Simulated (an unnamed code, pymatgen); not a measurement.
**CdGa2, a series: Cd on site 1 exchanged with Ga on site 2**

Space group Imma (no. 74), a = 4.2242 Å, b = 7.1044 Å, c = 7.8854 Å.

```csv
site,atom,x,y,z
4e,Cd,1/2,1/4,0.4151
8h,Ga,0,0.9407,0.3466
```

A made-up structure: cell and coordinates come from a PBEsol relaxation of a made-up starting structure.

Calculated pattern (pymatgen): kinematic powder X-ray diffraction, neutral independent atoms without anomalous dispersion, Lorentz-polarisation factor of an unpolarised beam without monochromator, isotropic B of 0.51 Å² (Cd) and 0.64 Å² (Ga).

Radiation: Cu Kα1 X-rays, λ = 1.54056 Å; lines of intensity 0.1 or more. Sites are counted in the order of the table. The series: Cd on site 1 exchanged with Ga on site 2. At x = 0.3 the mixed sites hold 0.7 Cd, 0.3 Ga (multiplicity 4); 0.85 Ga, 0.15 Cd (multiplicity 8), and the other members scale with x.

Line positions don't change along the series; relative intensities do.

| 2θ (°) | hkl | x = 0 | 0.02 | 0.15 | 0.25 | 0.3 |
| --- | --- | --- | --- | --- | --- | --- |
| 16.78 | 011 | 2.6 | 2.4 | 1.1 | 0.5 | 0.3 |
| 22.53 | 002 | <0.1 | <0.1 | <0.1 | <0.1 | 0.1 |
| 23.88 | 101 | 1.2 | 1.1 | 0.2 | <0.1 | <0.1 |
| 25.05 | 020 | 0.1 | <0.1 | <0.1 | 0.3 | 0.5 |
| 33.52 | 112 | 98.5 | 98.4 | 97.6 | 96.9 | 96.5 |
| 33.94 | 022 | 18.2 | 18.2 | 18.3 | 18.3 | 18.4 |
| 34.88 | 121 | 100.0 | 100.0 | 100.0 | 100.0 | 100.0 |
| 36.42 | 013 | 17.8 | 17.5 | 16.0 | 14.9 | 14.3 |
| 39.71 | 031 | 37.0 | 37.3 | 39.0 | 40.4 | 41.1 |
| 40.38 | 103 | 24.4 | 24.8 | 27.5 | 29.8 | 31.0 |
| 42.78 | 200 | 36.4 | 36.6 | 37.7 | 38.6 | 39.0 |
| 46.00 | 004 | 12.6 | 12.7 | 13.2 | 13.7 | 13.9 |
| 46.26 | 211 | 0.4 | 0.3 | 0.2 | <0.1 | <0.1 |
| 48.11 | 123 | 17.1 | 17.4 | 19.1 | 20.6 | 21.4 |
| 49.79 | 132 | 0.7 | 0.8 | 1.5 | 2.3 | 2.8 |
| 50.21 | 220 | <0.1 | <0.1 | <0.1 | <0.1 | 0.1 |
| 51.40 | 040 | 4.8 | 4.7 | 4.5 | 4.3 | 4.2 |
| 51.93 | 033 | 12.5 | 12.4 | 12.1 | 11.8 | 11.7 |
| 52.80 | 114 | 4.2 | 4.1 | 3.5 | 3.0 | 2.8 |
| 53.09 | 024 | 0.2 | 0.2 | 0.4 | 0.6 | 0.7 |
| 55.69 | 222 | 7.9 | 7.9 | 7.9 | 8.0 | 8.0 |
| 56.80 | 042 | 1.1 | 1.1 | 1.0 | 1.0 | 0.9 |
| 57.40 | 213 | 8.5 | 8.4 | 7.7 | 7.1 | 6.8 |
| 57.44 | 141 | 7.0 | 6.9 | 6.4 | 6.0 | 5.8 |
| 59.78 | 231 | 19.9 | 20.1 | 21.0 | 21.8 | 22.1 |
| 60.04 | 015 | 3.9 | 4.0 | 4.0 | 4.1 | 4.1 |
| 62.85 | 105 | 4.2 | 4.2 | 4.0 | 3.9 | 3.8 |
| 64.62 | 204 | 8.2 | 8.2 | 8.6 | 8.9 | 9.1 |
| 65.38 | 134 | 17.9 | 17.9 | 18.2 | 18.4 | 18.5 |
| 66.85 | 051 | 0.8 | 0.8 | 1.1 | 1.3 | 1.4 |
| 68.76 | 125 | 3.7 | 3.7 | 3.4 | 3.1 | 3.0 |
| 69.03 | 240 | 3.6 | 3.5 | 3.4 | 3.2 | 3.2 |
| 69.47 | 233 | 9.4 | 9.4 | 9.2 | 8.9 | 8.8 |

Among lines that reach an intensity of 2 and stay in both lists, at x = 0.3 132 rises most in proportion (0.7 to 2.8) and 011 falls most (2.6 to 0.3). Each list is scaled to its own strongest line, so a change of that line moves all others; ratios of lines are what counts.

The contrast between Cd and Ga is 17 electrons for X-rays and 2.42 fm for neutrons (4.87 and 7.288 fm).

Wall times in the study that this comes from, which may hold more runs than are used here (CdGa2), all on 4 threads of Intel Xeon 6975P-C (Granite Rapids), shared host:

| program | run | level | atoms | k-mesh | cutoff | runs | wall time |
| --- | --- | --- | --- | --- | --- | --- | --- |
| pymatgen | X-ray powder pattern | – | – | – | – | 5 | 1.5 to 1.8 s each |
| unnamed code | cell relaxation | PBEsol | 6 | 7×7×7 | 420 eV | 1 | 52 s |

[Logs are printed without paths, hosts, clocks, repeated set-up lines and the standing remarks that a program may print on its own settings, such as how far it seeks lower states.]

[A formula made up here can match a known compound.]
